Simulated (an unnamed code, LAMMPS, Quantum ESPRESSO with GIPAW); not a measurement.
# NMR parameters of a model of amorphous germanium-doped silica, Ge3Si13O32, part 2 of 3

LAMMPS, the unnamed code and Quantum ESPRESSO with GIPAW; PBE.

So far: A classical quench; DFT relaxation.

### 3. Electric field gradients

Quadrupolar couplings follow from the ground-state density, with its shape near the nuclei restored by PAW, so they come from a single point.

This step: DFT, PBE, plane waves, PAW, scalar-relativistic, field gradients; PAW set soft_1, on the relaxed atoms.

File input.yaml:

```yaml
crystal:
  lattice:
    - [8.13803069, 0.09291589, -0.0469533]
    - [0.09291589, 8.97971612, -0.09739213]
    - [-0.0469533, -0.09739213, 8.79150915]
  atoms:
    - { symbol: Ge, position: [0.19381553, 0.49984991, 0.10653641] }
    - { symbol: Ge, position: [0.62653485, 0.80739906, 0.36812868] }
[... 40 atom lines left out ...]
    - { symbol: O, position: [0.16230215, 0.84157821, 0.8170875] }
    - { symbol: O, position: [0.66186896, 0.34657446, 0.28283589] }
    - { symbol: O, position: [0.58859876, 1.00869025, 0.81981028] }
    - { symbol: O, position: [0.2824196, 0.84515363, 0.54066015] }
    - { symbol: O, position: [0.14280502, 0.8591112, 0.26382466] }
    - { symbol: O, position: [0.81841993, 0.82188711, 0.28080156] }
  symmetry: { detect: false }
kpoints:
  mp_grid: { grid: [2, 2, 2] }
scf:
  occupations: { method: fixed }
hamiltonian:
  xc: pbe
  pseudopotentials: { kind: paw, frozen_core: stored, paw: { folder: soft_1 } }
output:
  forces: true
  stress: true
  efg: { quadrupole_moments_barn: { Ge: -0.196, O: -0.02558 } }
  write_density: true
  write_potential: true
  elf: true
  volumetric_format: npy
```

The run is started by

```console
> dft run input.yaml --threads 6 --pin off --max-ram 15360MiB --backend cpu --events-out ev --progress --plain --runs-dir out
```

Log:

```text
[... set-up, SCF cycles and energies left out ...]
--- PAW observables at the nuclei: V_zz in 10²¹ V/m², potentials from the cell's mean, atoms counted from 1 ---
  atom   1  Ge V_zz =    +6.331989   η = 0.2922   by run symmetry: not_imposed   C_q = -30.0089 MHz
            electrostatic potential = -4316.156633 V   contact ρ = none
  atom   2  Ge V_zz =    +4.020725   η = 0.8035   by run symmetry: not_imposed   C_q = -19.0553 MHz
            electrostatic potential = -4316.208937 V   contact ρ = none
  atom   3  Ge V_zz =    +3.722875   η = 0.0910   by run symmetry: not_imposed   C_q = -17.6437 MHz
            electrostatic potential = -4316.353621 V   contact ρ = none
  atom   4  Si V_zz =    -1.426520   η = 0.4879   by run symmetry: not_imposed
            electrostatic potential = -1354.122391 V   contact ρ = none
  atom   5  Si V_zz =    +1.425224   η = 0.8963   by run symmetry: not_imposed
            electrostatic potential = -1354.195147 V   contact ρ = none
  atom   6  Si V_zz =    -1.198239   η = 0.6011   by run symmetry: not_imposed
            electrostatic potential = -1354.580366 V   contact ρ = none
  atom   7  Si V_zz =    +1.026968   η = 0.3739   by run symmetry: not_imposed
            electrostatic potential = -1354.507464 V   contact ρ = none
  atom   8  Si V_zz =    +0.907917   η = 0.6299   by run symmetry: not_imposed
            electrostatic potential = -1354.210839 V   contact ρ = none
  atom   9  Si V_zz =    -1.241088   η = 0.8273   by run symmetry: not_imposed
            electrostatic potential = -1354.551770 V   contact ρ = none
  atom  10  Si V_zz =    -0.517101   η = 0.9607   by run symmetry: not_imposed
            electrostatic potential = -1354.274397 V   contact ρ = none
  atom  11  Si V_zz =    -1.141116   η = 0.7690   by run symmetry: not_imposed
            electrostatic potential = -1354.776162 V   contact ρ = none
  atom  12  Si V_zz =    +2.485648   η = 0.2228   by run symmetry: not_imposed
            electrostatic potential = -1354.745701 V   contact ρ = none
  atom  13  Si V_zz =    +0.783676   η = 0.8308   by run symmetry: not_imposed
            electrostatic potential = -1354.140455 V   contact ρ = none
  atom  14  Si V_zz =    -2.125177   η = 0.7020   by run symmetry: not_imposed
            electrostatic potential = -1354.336535 V   contact ρ = none
  atom  15  Si V_zz =    -0.765899   η = 0.2461   by run symmetry: not_imposed
            electrostatic potential = -1354.331859 V   contact ρ = none
  atom  16  Si V_zz =    +2.006863   η = 0.2836   by run symmetry: not_imposed
            electrostatic potential = -1354.155395 V   contact ρ = none
  atom  17  O  V_zz =   +11.700136   η = 0.0483   by run symmetry: not_imposed   C_q = -7.2368 MHz
            electrostatic potential = -618.884888 V   contact ρ = none
  atom  18  O  V_zz =    +8.951027   η = 0.3480   by run symmetry: not_imposed   C_q = -5.5364 MHz
            electrostatic potential = -619.195278 V   contact ρ = none
  atom  19  O  V_zz =    +9.627630   η = 0.2838   by run symmetry: not_imposed   C_q = -5.9549 MHz
            electrostatic potential = -619.173715 V   contact ρ = none
  atom  20  O  V_zz =   +11.215674   η = 0.0267   by run symmetry: not_imposed   C_q = -6.9371 MHz
            electrostatic potential = -619.124707 V   contact ρ = none
  atom  21  O  V_zz =    +8.669565   η = 0.2954   by run symmetry: not_imposed   C_q = -5.3623 MHz
            electrostatic potential = -619.129367 V   contact ρ = none
  atom  22  O  V_zz =   +13.073120   η = 0.1695   by run symmetry: not_imposed   C_q = -8.0860 MHz
            electrostatic potential = -619.244160 V   contact ρ = none
  atom  23  O  V_zz =   +10.726645   η = 0.2067   by run symmetry: not_imposed   C_q = -6.6347 MHz
            electrostatic potential = -619.163175 V   contact ρ = none
  atom  24  O  V_zz =   +10.408846   η = 0.1929   by run symmetry: not_imposed   C_q = -6.4381 MHz
            electrostatic potential = -619.069763 V   contact ρ = none
  atom  25  O  V_zz =   +13.822579   η = 0.6636   by run symmetry: not_imposed   C_q = -8.5496 MHz
[...]
atom  26  O  V_zz =   +11.731346   η = 0.4206   by run symmetry: not_imposed   C_q = -7.2561 MHz
[...]
atom  27  O  V_zz =    +9.864422   η = 0.3399   by run symmetry: not_imposed   C_q = -6.1014 MHz
[...]
atom  28  O  V_zz =   +11.429348   η = 0.3918   by run symmetry: not_imposed   C_q = -7.0693 MHz
[...]
atom  29  O  V_zz =   +10.235927   η = 0.2690   by run symmetry: not_imposed   C_q = -6.3311 MHz
[...]
atom  30  O  V_zz =   +10.241230   η = 0.1615   by run symmetry: not_imposed   C_q = -6.3344 MHz
[...]
atom  31  O  V_zz =   +13.411608   η = 0.2318   by run symmetry: not_imposed   C_q = -8.2954 MHz
[...]
atom  32  O  V_zz =   +11.594851   η = 0.1318   by run symmetry: not_imposed   C_q = -7.1717 MHz
[...]
atom  33  O  V_zz =   +11.582586   η = 0.5113   by run symmetry: not_imposed   C_q = -7.1641 MHz
[...]
atom  34  O  V_zz =   +10.984871   η = 0.2968   by run symmetry: not_imposed   C_q = -6.7944 MHz
[...]
atom  35  O  V_zz =   +11.190509   η = 0.0203   by run symmetry: not_imposed   C_q = -6.9216 MHz
[...]
atom  36  O  V_zz =   +10.411647   η = 0.2447   by run symmetry: not_imposed   C_q = -6.4398 MHz
[...]
atom  37  O  V_zz =   +11.564799   η = 0.3833   by run symmetry: not_imposed   C_q = -7.1531 MHz
[...]
atom  38  O  V_zz =    +9.465344   η = 0.3349   by run symmetry: not_imposed   C_q = -5.8545 MHz
[...]
atom  39  O  V_zz =   +13.341486   η = 0.1903   by run symmetry: not_imposed   C_q = -8.2520 MHz
[...]
atom  40  O  V_zz =   +12.505822   η = 0.3551   by run symmetry: not_imposed   C_q = -7.7351 MHz
[...]
atom  41  O  V_zz =   +12.644397   η = 0.4610   by run symmetry: not_imposed   C_q = -7.8208 MHz
            electrostatic potential = -619.101283 V   contact ρ = none
  atom  42  O  V_zz =   +11.118990   η = 0.0567   by run symmetry: not_imposed   C_q = -6.8773 MHz
            electrostatic potential = -619.036220 V   contact ρ = none
  atom  43  O  V_zz =    +9.119630   η = 0.1613   by run symmetry: not_imposed   C_q = -5.6407 MHz
            electrostatic potential = -619.258129 V   contact ρ = none
  atom  44  O  V_zz =   +10.243898   η = 0.2123   by run symmetry: not_imposed   C_q = -6.3361 MHz
            electrostatic potential = -619.182278 V   contact ρ = none
  atom  45  O  V_zz =   +10.179699   η = 0.1893   by run symmetry: not_imposed   C_q = -6.2964 MHz
            electrostatic potential = -619.259712 V   contact ρ = none
  atom  46  O  V_zz =   +11.539752   η = 0.0798   by run symmetry: not_imposed   C_q = -7.1376 MHz
            electrostatic potential = -618.990866 V   contact ρ = none
  atom  47  O  V_zz =   +11.346395   η = 0.1082   by run symmetry: not_imposed   C_q = -7.0180 MHz
            electrostatic potential = -619.096829 V   contact ρ = none
  atom  48  O  V_zz =   +14.591264   η = 0.1022   by run symmetry: not_imposed   C_q = -9.0250 MHz
            electrostatic potential = -618.956721 V   contact ρ = none
--- Band table (eV; the first three rows and the last of 8) ---
[...]
```

It took 23 s on 6 threads of Intel Xeon at 2.30GHz, shared host; peak memory 3.7 GiB.

The largest coupling is 30.0 MHz, on Ge1 (Ge[4]).

### 4. Ground state in pw.x

The magnetic response is built on the occupied wave functions of its own program, converged tightly since errors pass straight into the currents. One k-point at (¼, ¼, ¼) stands for the zone, which converges faster than Γ at the same cost.

A patched development version of Quantum ESPRESSO. The PAW files were made with ld1.x from the pslibrary 1.0.0 recipes, with GIPAW reconstruction switched on.

File scf.in:

```
&control
  calculation = 'scf'
  prefix = 'x'
  outdir = './tmp/'
  pseudo_dir = './'
/
&system
  ibrav = 0
  nat = 48
  ntyp = 3
  ecutwfc = 50
  ecutrho = 330
  nbnd = 143
  nosym = .true.
/
&electrons
  conv_thr = 1.0d-09
  mixing_beta = 0.7
  electron_maxstep = 100
/
ATOMIC_SPECIES
  Ge 72.630 Ge.pbe-dn-kjpaw_psl.1.0.0-gipaw.UPF
  Si 28.085 Si.pbe-n-kjpaw_psl.1.0.0-gipaw.UPF
  O 15.999 O.pbe-n-kjpaw_psl.1.0.0-gipaw.UPF
CELL_PARAMETERS angstrom
  8.13803069 0.09291589 -0.04695330
  0.09291589 8.97971612 -0.09739213
  -0.04695330 -0.09739213 8.79150915
ATOMIC_POSITIONS crystal
  Ge 0.19381553 0.49984991 0.10653641
  Ge 0.62653485 0.80739906 0.36812868
  Ge 0.25844928 0.21539217 0.88489024
  Si 0.24343203 0.73849361 0.68309943
  Si 0.27464517 0.93532478 0.38054398
  Si 0.53341343 0.27412640 0.66064427
  Si 0.75455242 0.43879747 0.88948775
  Si 0.10885871 0.25668274 0.36146418
  Si 0.64791214 0.47603490 0.41436341
  Si 0.48411206 0.67945084 0.95199043
  Si 0.01330521 0.95381066 0.86359707
  Si 0.69748773 0.98865502 0.66820501
  Si 0.98030150 0.79706994 0.17481045
  Si 0.54801698 0.01865078 0.00011372
  Si 0.78170789 0.24761010 0.17137240
  Si 0.97726519 0.48564004 0.59863590
  O 0.11922379 0.61065855 0.61770554
  O 0.61306832 0.32882152 0.82291094
  O 0.88663621 0.96204741 0.72027793
  O 0.22374977 0.11133035 0.39994053
  O 0.65278814 0.14433599 0.57995570
  O 0.36863481 0.60696147 0.08058220
  O 0.93985103 0.88890782 0.01940320
  O 0.94730669 0.19867633 0.26583896
  O 0.19657994 0.39875680 0.93233691
  O 0.38103472 0.12186225 1.02148009
  O 0.83723170 0.35391830 0.03365179
  O 0.55744768 0.62444967 0.34698831
  O 0.82718982 0.53039637 0.48077551
  O 0.66442199 0.59510291 0.94134700
  O 0.20903564 0.37907328 0.26280724
  O 0.68880664 0.09953460 0.10538515
  O 0.65533721 0.84367681 0.56400340
  O 0.52220842 0.84240627 0.03119310
  O 0.40593753 0.67448111 0.77677807
  O 0.05845772 0.33245485 0.52624518
  O 0.07159743 0.12399302 0.88721279
  O 0.52839154 0.41286263 0.54502646
  O 0.01967339 0.62003495 0.13134897
  O 0.34846391 0.21978276 0.70224501
  O 0.46364043 0.93041961 0.31525482
  O 0.89578298 0.46353610 0.76440284
  O 0.16230215 0.84157821 0.81708750
  O 0.66186896 0.34657446 0.28283589
  O 0.58859876 1.00869025 0.81981028
  O 0.28241960 0.84515363 0.54066015
  O 0.14280502 0.85911120 0.26382466
  O 0.81841993 0.82188711 0.28080156
K_POINTS crystal
  1
  0.25 0.25 0.25 1
```

The run is started by

```console
> mpirun -np 6 pw.x -in scf.in > scf.out
```

Log:

```text
bravais-lattice index     =            0
     lattice parameter (alat)  =      15.3799  a.u.
     unit-cell volume          =    4334.3667 (a.u.)^3
     number of atoms/cell      =           48
     number of atomic types    =            3
     number of electrons       =       286.00
     number of Kohn-Sham states=          143
     kinetic-energy cutoff     =      50.0000  Ry
     charge density cutoff     =     330.0000  Ry
     scf convergence threshold =      1.0E-09
     mixing beta               =       0.7000
     number of iterations used =            8  plain     mixing
     Exchange-correlation= SLA-PW-PBX-PBC
                           (   1   4   3   4   0   0   0)
[...]
Ge               14.00    72.63000     Ge( 1.00)
     Si                4.00    28.08500     Si( 1.00)
     O                 6.00    15.99900     O ( 1.00)

     No symmetry found
[...]
number of k points=     1
[...]
Dense  grid:   438787 G-vectors     FFT dimensions: (  90, 100, 100)

     Smooth grid:   207029 G-vectors     FFT dimensions: (  72,  80,  75)

     Check: negative core charge=   -0.000003

     Initial potential from superposition of free atoms

     starting charge     285.9904, renormalised to     286.0000
     Starting wfcs are  207 randomized atomic wfcs

     Self-consistent Calculation

     iteration #  1     ecut=    50.00 Ry     beta= 0.70
     Davidson diagonalization with overlap
     ethr =  1.00E-02,  avg # of iterations =  2.0

     total energy              =   -2881.08604685 Ry
     estimated scf accuracy    <      15.29891559 Ry

     iteration #  2     ecut=    50.00 Ry     beta= 0.70
     Davidson diagonalization with overlap
     ethr =  5.35E-03,  avg # of iterations =  6.0

     total energy              =   -2890.37403554 Ry
     estimated scf accuracy    <       6.91647256 Ry

     iteration #  3     ecut=    50.00 Ry     beta= 0.70
     Davidson diagonalization with overlap
     ethr =  2.42E-03,  avg # of iterations =  2.0

     total energy              =   -2889.83130144 Ry
     estimated scf accuracy    <       1.81233949 Ry

     iteration #  4     ecut=    50.00 Ry     beta= 0.70
     Davidson diagonalization with overlap
     ethr =  6.34E-04,  avg # of iterations =  6.0

     total energy              =   -2891.37067779 Ry
     estimated scf accuracy    <       1.16189157 Ry

     iteration #  5     ecut=    50.00 Ry     beta= 0.70
     Davidson diagonalization with overlap
     ethr =  4.06E-04,  avg # of iterations =  1.0

     total energy              =   -2891.27721887 Ry
     estimated scf accuracy    <       0.30206396 Ry

     iteration #  6     ecut=    50.00 Ry     beta= 0.70
     Davidson diagonalization with overlap
     ethr =  1.06E-04,  avg # of iterations =  5.0

     total energy              =   -2891.52291863 Ry
     estimated scf accuracy    <       0.07397833 Ry

[...]
total energy              =   -2891.51878391 Ry
[...]
iteration # 27     ecut=    50.00 Ry     beta= 0.70
     Davidson diagonalization with overlap
     ethr =  8.35E-13,  avg # of iterations =  4.0

     total energy              =   -2891.51878391 Ry
     estimated scf accuracy    <       0.00000001 Ry

     iteration # 28     ecut=    50.00 Ry     beta= 0.70
     Davidson diagonalization with overlap
     ethr =  8.35E-13,  avg # of iterations =  4.0

     total energy              =   -2891.51878391 Ry
     estimated scf accuracy    <          5.4E-09 Ry

     iteration # 29     ecut=    50.00 Ry     beta= 0.70
     Davidson diagonalization with overlap
     ethr =  8.35E-13,  avg # of iterations =  7.0

     End of self-consistent calculation
     [one-electron energies left out]

!    total energy              =   -2891.51878391 Ry
     total all-electron energy =    -24955.485415 Ry
     estimated scf accuracy    <          1.3E-10 Ry

     The total energy is the sum of the following terms:
     one-electron contribution =   -1178.75499658 Ry
     hartree contribution      =     754.33830149 Ry
     xc contribution           =    -441.96475172 Ry
     ewald contribution        =    -906.04846140 Ry
     one-center paw contrib.   =   -1119.08887570 Ry

     convergence has been achieved in  29 iterations
[...]
JOB DONE.
```

(Continued in part 3 of 3.)

[Banner, clock, file and message-heading lines were taken out of the pw.x and gipaw.x logs.]

[Logs are printed without paths, hosts, clocks, repeated set-up lines and the standing remarks that a program may print on its own settings, such as how far it seeks lower states.]

[Hosts, paths, dates, database ids (printed as entryN), source tags and the programs' standing remarks are cut or masked in the printed files.]

[Where a shifted k mesh is named, it is that of the shielding runs; field gradients and relaxations by the unnamed code can have run on the unshifted mesh.]

[This study's Quantum ESPRESSO runs used a patched development version (8.0dev).]
